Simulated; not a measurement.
# Quasiparticle gap of Ti2CO2/Ti2CO2 (MXene bilayer), part 2 of 3

Wanted: the gap of Ti2CO2/Ti2CO2 (MXene bilayer) with a many-body correction, and the time that it takes.

PBEsol, then G0W0 on it, plane waves, PAW. Known limits of the many-body steps: finite bands, screening cutoff and k mesh; no spin-orbit coupling in G0W0; screening cutoff under 40 eV in some runs.

So far: The structure; Relaxing the structure.

## Step 3: The PBEsol band structure

Levels along a band path and on the mesh show where this functional puts the band edges.

This step: DFT, PBEsol, plane waves, PAW; PAW set soft_1.

The cell differs from the one that the last finished run ended in (c 50.600 → 45.500 Å).

input.yaml

```yaml
crystal:
  lattice:
    - [2.9853103339, 0.0, 0.0]
    - [-1.4926551669, 2.5853545873, 0.0]
    - [0.0, 0.0, 45.5]
  atoms:
    - { symbol: C, position: [0.0, 0.0, 0.425971892] }
    - { symbol: Ti, position: [0.3333333333, 0.6666666667, 0.4543806362] }
    - { symbol: Ti, position: [0.6666666667, 0.3333333333, 0.3975927658] }
    - { symbol: O, position: [0.6666666667, 0.3333333333, 0.4740695029] }
    - { symbol: O, position: [0.3333333333, 0.6666666667, 0.3776272809] }
    - { symbol: C, position: [0.6666666667, 0.3333333333, 0.5740211048] }
    - { symbol: Ti, position: [0.3333333333, 0.6666666667, 0.6024019226] }
    - { symbol: Ti, position: [0.0, 0.0, 0.5456576763] }
    - { symbol: O, position: [0.0, 0.0, 0.6223727191] }
    - { symbol: O, position: [0.3333333333, 0.6666666667, 0.5258329942] }
  periodic: [true, true, false]
kpoints:
  mp_grid: { grid: [9, 9, 1] }
  band_path:
    path:
      - [0, 0, 0]
      - [0.5, 0, 0]
      - [0.3333333333333, 0.3333333333333, 0]
      - [0, 0, 0]
    npoints: 10
hamiltonian:
  xc: pbesol
  pseudopotentials: { kind: paw, paw: { folder: soft_1 }, xc_functional: pbe }
scf:
  occupations: { method: fermi_dirac, width: 0.02 }
  n_extra_bands: 7
output:
  eigenvalues: true
  forces: true
  stress: true
  write_density: true
  write_potential: true
  elf: true
  volumetric_format: npy
```

Started as:

```console
dft run input.yaml --threads 4 --pin off --max-ram 17510MiB --backend cpu --events-out ev --progress --plain --runs-dir out
```

Numbers of over 12 decimals in the logs are rounded to 6 here.

Output:

```text
[...]
Crystal: 10 atoms, lattice volume = 351.173 Å³
Basis set: ecut = 420 eV, 6669 PW (Γ), exchange–correlation on 40×40×640 points (8 copies of the dense FFT grid, shifted against one another)
Bands: 47, of which v1, the nominal top of the filled ones, is band 40 counted from 1 (39 counted from 0)
Symmetry: 6 space group operations
[...]
k-points: 12 of 81 (time reversal used)
[...]
SCF iter   1: F=—  HF=-12656.600571 eV  |F-HF|=—  |Δ(HF+E_count)|=         —  Δρ=1.16e-1  dr2=5.61e1  ethr=3.10e-3  ⟨swp⟩=9.6  Hψ=3417  notcnv=0
[...]
SCF iter  15: F=-12643.256863 eV  HF=-12643.256863 eV  |F-HF|=3.11e-8  |Δ(HF+E_count)|=   1.98e-7  Δρ=1.67e-6  dr2=1.06e-8  ethr=1.25e-10  ⟨swp⟩=27.8  Hψ=6155  notcnv=0
SCF 1 converged in 15 iterations: F = -12643.256863 eV  dr2 = 1.06e-8
[...]
NSCF: frozen V_eff on 31 k-points
WARN: The output density's exchange-correlation potential varies sharply where the density is thin. Do not read a vacuum level from v_tot or v_xc, or from such a field of the output density. On a cell that repeats whose density bears no net charge and no dipole along the vacuum's axis use v_es (v_loc + v_h of the components); under efield.dipole_correction with no amplitude use v_es + v_field, which holds any externa [...]
SCF converged after 15 iterations
Free energy (F): -12643.256863 eV
[...]
Internal energy: -12643.256437 eV  (E = F + TS)
E sigma→0 (E₀):  -12643.256650 eV
Entropy (-TS):   -0.000427 eV (-0.043 meV/atom)
Fermi energy:    -5.702283 eV
[...]
--- Forces (eV/Å), atoms counted from 1 ---
  atom   1  C     -0.00000000     0.00000000    -0.01835625
  atom   2  Ti     0.00000000     0.00000000    -0.05616003
  atom   3  Ti    -0.00000000    -0.00000000    -0.09626139
  atom   4  O      0.00000000     0.00000000    -0.00152964
  atom   5  O     -0.00000000     0.00000000    -0.02920037
  atom   6  C     -0.00000000    -0.00000000     0.01820965
  atom   7  Ti    -0.00000000    -0.00000000     0.09615113
  atom   8  Ti     0.00000000     0.00000000     0.05655027
  atom   9  O     -0.00000000    -0.00000000     0.02923562
  atom  10  O      0.00000000     0.00000000     0.00136628
  max |Σ_I F_I| component: 5.26e-6 eV/Å
--- 2D stress c σ (N/m, compression-positive) ---
        4.918528      -0.000000       0.000000
       -0.000000       4.918528       0.000000
        0.000000       0.000000       0.000000
  P = ½ c Tr σ = 4.9185 N/m
--- Band table (eV; the first three rows and the last of 12) ---
  k-point 0: bands = [... 36 lower, -5.8961, -5.8961, -5.7625, -5.7625, -5.2519, -5.2519, -5.1299, -5.1299, ... 3 higher]
  k-point 1: bands = [... 36 lower, -6.9178, -6.6565, -6.6083, -6.4783, -5.0980, -4.9738, -4.6281, -4.5014, ... 3 higher]
  k-point 2: bands = [... 36 lower, -7.2722, -7.1912, -7.1451, -7.0434, -5.2973, -5.1641, -4.4416, -4.3204, ... 3 higher]
  k-point 11: bands = [... 36 lower, -8.8671, -8.8428, -8.7140, -8.6802, -4.6985, -4.5843, -4.2647, -4.2399, ... 3 higher]
```

Elapsed: 21 s, on 4 threads of Arm Neoverse V1, shared host; peak memory 0.96 GiB.

In the SCF lines HF is the Harris–Foulkes energy and dr2 the Hartree energy of the density residual, in eV; the loop may stop once dr2 is under the threshold and the program's other checks hold. Hψ counts applications of the Hamiltonian.

Numbers from this step:

* filled bands: 40
* gap: 0.1257 eV
* valence top at: Γ
* conduction bottom at: M
* least direct gap: 0.5107 eV
* cell height: 45.5 Å
* thickness between outer atoms: 11.14 Å
* ionisation potential (top face): 5.703 eV
* electron affinity (top face): 5.577 eV

Over mesh and path the gap is 0.126 eV, from k = Γ to k = (0.500, 0.000, 0.000). The least direct gap found is 0.511 eV, at k = Γ. The program's warnings for this run: xc potential rough in thin density.

The electronic bands at the labelled points (eV, zero at the top of the highest nominally filled band):

```
  point  band 37  band 38  band 39  band 40  band 41  band 42  band 43  band 44
      Γ    -0.13    -0.13     0.00     0.00     0.51     0.51     0.63     0.63
halfway    -1.61    -1.60    -1.48    -1.45     0.43     0.56     1.38     1.50
      M    -2.06    -1.93    -1.69    -1.57     0.13     0.27     1.48     1.63
halfway    -2.70    -2.56    -2.36    -2.24     0.74     0.87     1.51     1.65
      K    -3.10    -3.08    -2.95    -2.92     1.06     1.18     1.50     1.52
halfway    -2.37    -2.24    -1.77    -1.62     0.65     0.77     1.56     1.67
      Γ    -0.13    -0.13     0.00     0.00     0.51     0.51     0.63     0.63
```

Electrostatic potential energy in the ca plane at fractional y = 0.333, with atoms of Ti and O and C within 0.2 Å of it. With pseudopotentials it is smooth inside the atoms' cores, unlike the true potential.

Values in eV, 5 rows by 16 columns, each cell a mean:
```
  0   0   0   0   0  -1  -9 -38 -17  -6 -15 -16  -1  -5  -8 -24
  0   0   0   0   0  -1 -16 -48 -27  -4 -26 -35  -1  -3  -7 -45
  0   0   0   0   0  -1  -9 -38 -17  -6 -15 -16  -1  -5  -8 -24
  0   0   0   0   0   0  -4 -10  -7 -12 -18  -4  -1  -9 -19  -7
  0   0   0   0   0   0  -4 -10  -7 -12 -18  -4  -1  -9 -19  -7
```
Columns run along c (16.0 Å, from fractional 0.24 to 0.59 of the cell; values clipped at the 3rd and 97th percentile), rows up along a (3.0 Å). Atoms in or near the plane, at fractional coordinates: Ti at (0.40, 0.67), O at (0.47, 0.67), C at (0.57, 0.67).

ELF in the ca plane at fractional y = 0.333, with atoms of Ti and O and C within 0.2 Å of it. It is the smooth field of the valence electrons, not physical close to the nuclei.

Values, 5 rows by 16 columns, each cell a mean:
```
0.46 0.34 0.29 0.36 0.77 0.21 0.16 0.20 0.69 0.62 0.14 0.16 0.02 0.00 0.00 0.00
0.65 0.45 0.12 0.55 0.61 0.35 0.03 0.39 0.47 0.65 0.22 0.02 0.00 0.00 0.00 0.00
0.46 0.34 0.29 0.36 0.77 0.21 0.16 0.20 0.69 0.62 0.14 0.16 0.02 0.00 0.00 0.00
0.29 0.44 0.50 0.14 0.21 0.10 0.51 0.14 0.30 0.22 0.20 0.55 0.11 0.00 0.00 0.00
0.29 0.44 0.50 0.14 0.21 0.10 0.52 0.14 0.30 0.22 0.21 0.55 0.11 0.00 0.00 0.00
```
Columns run along c (16.0 Å, from fractional 0.38 to 0.74 of the cell), rows up along a (3.0 Å). Atoms in or near the plane, at fractional coordinates: Ti at (0.40, 0.67), O at (0.47, 0.67), C at (0.57, 0.67).

## Step 4: G0W0 on the 6×6×1 mesh

G0W0 replaces the xc potential by a self-energy built once from the orbitals of the start. Levels are corrected in the window of bands that the input names, at points of the mesh.

This step: G0W0 on PBEsol, plane waves, PAW; PAW set soft_1.

input.yaml, the sections that differ from step 3:

```yaml
kpoints:
  mp_grid: { grid: [6, 6, 1] }
scf:
  occupations: { method: fixed }
  convergence: { dr2_threshold: 1.0e-10 }
gw:
  n_empty_bands: 325
  ecut_chi: 55.0
  qp_bands: [v3, c3]
  qp_kpoints: band_edges
  screening: { model: contour_deformation }
# crystal, hamiltonian: as in step 3
# output: removed
```

Output:

```text
[...]
Crystal: 10 atoms, lattice volume = 351.173 Å³
Basis set: ecut = 420 eV, 6669 PW (Γ)
Bands: 50, of which v1, the nominal top of the filled ones, is band 40 counted from 1 (39 counted from 0)
Symmetry: 6 space group operations
[...]
k-points: 7 of 36 (time reversal used)
[...]
SCF iter   1: F=—  HF=-12656.593265 eV  |F-HF|=—  |Δ(HF+E_count)|=         —  Δρ=1.16e-1  dr2=5.61e1  ethr=3.10e-3  ⟨swp⟩=6.3  Hψ=1794  notcnv=0  defer=54
[...]
SCF iter  22: F=-12643.208211 eV  HF=-12643.208211 eV  |F-HF|=5.64e-11  |Δ(HF+E_count)|=  8.73e-11  Δρ=7.34e-8  dr2=2.36e-11  ethr=1.00e-12  ⟨swp⟩=17.0  Hψ=1927  notcnv=0
SCF 1 converged in 22 iterations: F = -12643.208211 eV  dr2 = 2.36e-11
[...]
G₀W₀ screening: q 1/7
[... further progress lines ...]
[...]
SCF converged after 22 iterations
Free energy (F): -12643.208211 eV
[...]
Internal energy: -12643.208211 eV  (E = F + TS)
E sigma→0 (E₀):  -12643.208211 eV
Fermi energy:    -5.710948 eV
[...]
--- Band table (eV; the first three rows and the last of 7) ---
  k-point 0: bands = [... 36 lower, -5.9093, -5.9093, -5.7109, -5.7109, -5.2800, -5.2800, -5.0932, -5.0932, ... 6 higher]
  k-point 1: bands = [... 36 lower, -7.0035, -6.9524, -6.8101, -6.7422, -5.2421, -5.0509, -4.5467, -4.3593, ... 6 higher]
  k-point 2: bands = [... 36 lower, -7.7861, -7.5937, -7.5311, -7.3402, -5.5016, -5.3014, -4.1557, -4.1301, ... 6 higher]
  k-point 6: bands = [... 36 lower, -8.8715, -8.8647, -8.6736, -8.6461, -4.7257, -4.5466, -4.2927, -4.2715, ... 6 higher]
--- G₀W₀: contour deformation, 9 samples at zero and on the imaginary axis and 2 off it, 36 q-points, 325 empty bands' worth ---
  eigenvalues of the whole cell's RPA ε∞ on this k-mesh (on a slab, of 1 + 4πα/V) = 1.2344, 19.5060, 19.5060; static W/v taken at q = 0 is 0.187323
  gw.qp_kpoints: band_edges: 5 of 7 stored k-points solved, in 1 pass; an edge of the gap read off the rows below is read off those points alone
    valence top: of the k-points left out ik 4 came nearest to being solved in a further pass, in band 40 (counted from 1, as in the quasiparticle table): it holds the edge there only if its correction is more favourable than any solved in that band by at least 1.634 eV; those differ by 0.232 eV
    conduction bottom: of the k-points left out ik 4 came nearest to being solved in a further pass, in band 41 (counted from 1, as in the quasiparticle table): it holds the edge there only if its correction is more favourable than any solved in that band by at least 0.487 eV; those differ by 0.191 eV
  `?` marks the rows in doubt; gw_qp.tsv's column doubts and the gw_qp event give each row's grounds
    ik  band        ε_KS         Σx   Σc(E_QP)       V_xc       Z   E_QP_lin       E_QP  E_QP is
     0    38     -5.9093   -19.5717     1.6428   -18.4447  0.6606    -5.4136    -5.3935  root
     0    39     -5.7109   -19.5590     1.6360   -18.4407  0.6612    -5.2132    -5.1933  root
     0    40     -5.7109   -19.5590     1.6360   -18.4407  0.6612    -5.2132    -5.1933  root
     0    41     -5.2800   -13.8290    -5.9170   -21.2305  0.6366    -3.9934    -3.7955  root ?
     0    42     -5.2800   -13.8290    -5.9170   -21.2305  0.6366    -3.9934    -3.7955  root ?
     0    43     -5.0932   -13.8379    -5.9118   -21.2355  0.6375    -3.8037    -3.6073  root ?
     1    38     -6.9524   -20.9534     2.7785   -18.5173  0.6503    -6.6213    -6.6099  root
     1    39     -6.8101   -18.8149     1.0636   -18.3751  0.6524    -6.2139    -6.1863  root
     1    40     -6.7422   -21.0176     2.7445   -18.6314  0.6540    -6.3951    -6.3839  root
     1    41     -5.2421   -13.9732    -5.3584   -20.7121  0.6399    -4.0877    -3.8617  root ?
     1    42     -5.0509   -13.9838    -5.3557   -20.7216  0.6395    -3.8950    -3.6688  root ?
     1    43     -4.5467   -13.8501    -6.5738   -21.9078  0.6224    -3.2394    -3.0628  root ?
     2    38     -7.5937   -20.7303     2.7563   -18.3585  0.6419    -7.2241    -7.2092  root
     2    39     -7.5311   -19.1754     1.8582   -17.8048  0.6484    -7.0630    -7.0433  root
     2    40     -7.3402   -19.1675     1.8526   -17.8046  0.6497    -6.8694    -6.8504  root
     2    41     -5.5016   -14.2643    -4.6333   -20.1976  0.6446    -4.4660    -4.2016  root ?
     2    42     -5.3014   -14.2585    -4.6547   -20.2161  0.6455    -4.2596    -3.9984  root ?
     2    43     -4.1557   -13.8319    -7.1809   -22.5542  0.6121    -2.7732    -2.6143  root ?
     3    38     -7.6478   -20.8258     3.1179   -17.9961  0.6460    -7.3680    -7.3597  root
     3    39     -7.4675   -19.6135     2.3107   -17.6984  0.6511    -7.0857    -7.0719  root
     3    40     -7.2766   -19.6097     2.3086   -17.6983  0.6530    -6.8921    -6.8794  root
     3    41     -5.6628   -14.3109    -4.3456   -19.9892  0.6480    -4.6654    -4.3301  root ?
     3    42     -5.4595   -14.2963    -4.4317   -20.0076  0.6473    -4.4576    -4.1798  root ?
     3    43     -4.3079   -13.5097    -6.8218   -21.7833  0.6181    -3.0299    -2.8560  root ?
     6    38     -8.8647   -22.5824     3.9108   -18.9508  0.6195    -8.5937    -8.5854  root
     6    39     -8.6736   -22.5681     3.8892   -18.9766  0.6273    -8.3842    -8.3758  root
     6    40     -8.6461   -22.8270     3.9335   -19.1793  0.6254    -8.3681    -8.3603  root
     6    41     -4.7257   -13.8805    -6.4241   -21.7961  0.6274    -3.4070    -3.2342  root ?
     6    42     -4.5466   -13.8812    -6.4184   -21.7929  0.6277    -3.2254    -3.0532  root ?
     6    43     -4.2927   -13.2067    -7.1603   -21.8655  0.6190    -2.9626    -2.7942  root ?
```

Run time: 5.2 min. Hardware: 4 threads; peak memory 3.5 GiB.

This step gave:

| Property | Result |
| --- | --- |
| bands summed | 365 |
| plane waves in the screening matrix | 313 |
| q-points in the mesh | 36 |
| G0W0 gap over the corrected points | 0.8631 eV |
| k of the valence top | 0, 0, 0 |
| k of the conduction bottom | 0, -0.5, 0 |
| starting gap on the mesh | 0.04814 eV |
| Z at the valence top | 0.6612 |
| Z at the conduction bottom | 0.6480 |
| least direct G0W0 gap over the corrected points | 1.398 eV |

Over 5 of 7 irreducible mesh points the G0W0 gap is 0.863 eV, from k = Γ to k = (0.000, -0.500, 0.000). The PBEsol gap of this run on the mesh is 0.048 eV. So narrow a start can be a gap between bands that have crossed; their order was not checked, and G0W0 on such a start is not to be relied on at the edges. The two states that bound the G0W0 gap lie that far apart at the start, so the correction of the gap is 0.863 − 0.048 = +0.815 eV. The start of this run differs from the step before in mesh (9×9×1 and 6×6×1) and occupations. The program's warnings for this run: metallic iterate. The program marks 15 of the 30 corrected levels as in doubt (energies apart, Σc rises), among them the conduction bottom.

Labels follow the order of the start: v1 is the top filled band, c1 the lowest empty one; levels that stay degenerate share a row, the window can cut a multiplet, doubted levels are not marked in this list, bands outside the window were not corrected, and the list may be a part of the corrected levels. The levels before and after the correction (eV, zero at the valence-band top of each column):

```csv
,conduction bottom,valence top
Kohn-Sham,0.05,0.00
G0W0,0.86,0.00
```

```
                   level  occupation  energy (eV)
Kohn-Sham           Γ v3           2       -0.198
Kohn-Sham        Γ v2-v1           2        0.000
Kohn-Sham        Γ c1-c2           0        0.431
Kohn-Sham           Γ c3           0        0.618
Kohn-Sham  (0 -0.5 0) v3           2       -1.937
Kohn-Sham  (0 -0.5 0) v2           2       -1.757
Kohn-Sham  (0 -0.5 0) v1           2       -1.566
Kohn-Sham  (0 -0.5 0) c1           0        0.048
Kohn-Sham  (0 -0.5 0) c2           0        0.251
Kohn-Sham  (0 -0.5 0) c3           0        1.403
     G0W0           Γ v3           2       -0.200
     G0W0        Γ v2-v1           2        0.000
     G0W0        Γ c1-c2           0        1.398
     G0W0           Γ c3           0        1.586
     G0W0  (0 -0.5 0) v3           2       -2.166
     G0W0  (0 -0.5 0) v2           2       -1.879
     G0W0  (0 -0.5 0) v1           2       -1.686
     G0W0  (0 -0.5 0) c1           0        0.863
     G0W0  (0 -0.5 0) c2           0        1.014
     G0W0  (0 -0.5 0) c3           0        2.337
```

The parts of the quasiparticle energy for the two states that bound the G0W0 gap, in eV on the run's own scale (QP = start + Σx + Σc − Vxc, with Σc at the quasiparticle energy):

```
             edge                       k  band   start       Σx      Σc      Vxc      Z      QP
      valence top                       Γ    39  −5.711  −19.559   1.636  −18.441  0.661  −5.193
conduction bottom  (0.000, -0.500, 0.000)    41  −5.663  −14.311  −4.346  −19.989  0.648  −4.330
```

[end of part 2 of 3]

[Paths, hosts, dates, memory and timing lines, banners, echoed tables and standing remarks are left out of the program output.]

[Logs are printed without paths, hosts, clocks, repeated set-up lines and the standing remarks that a program may print on its own settings, such as how far it seeks lower states.]

[Runs of the session that timed out or met a known fault of the program may be left out.]

[Cells called generated may have been cut or substituted from an entry of the Crystallography Open Database or the Materials Project.]

[Hosts, paths, dates, database ids (printed as entryN), source tags and the programs' standing remarks are cut or masked in the printed files.]
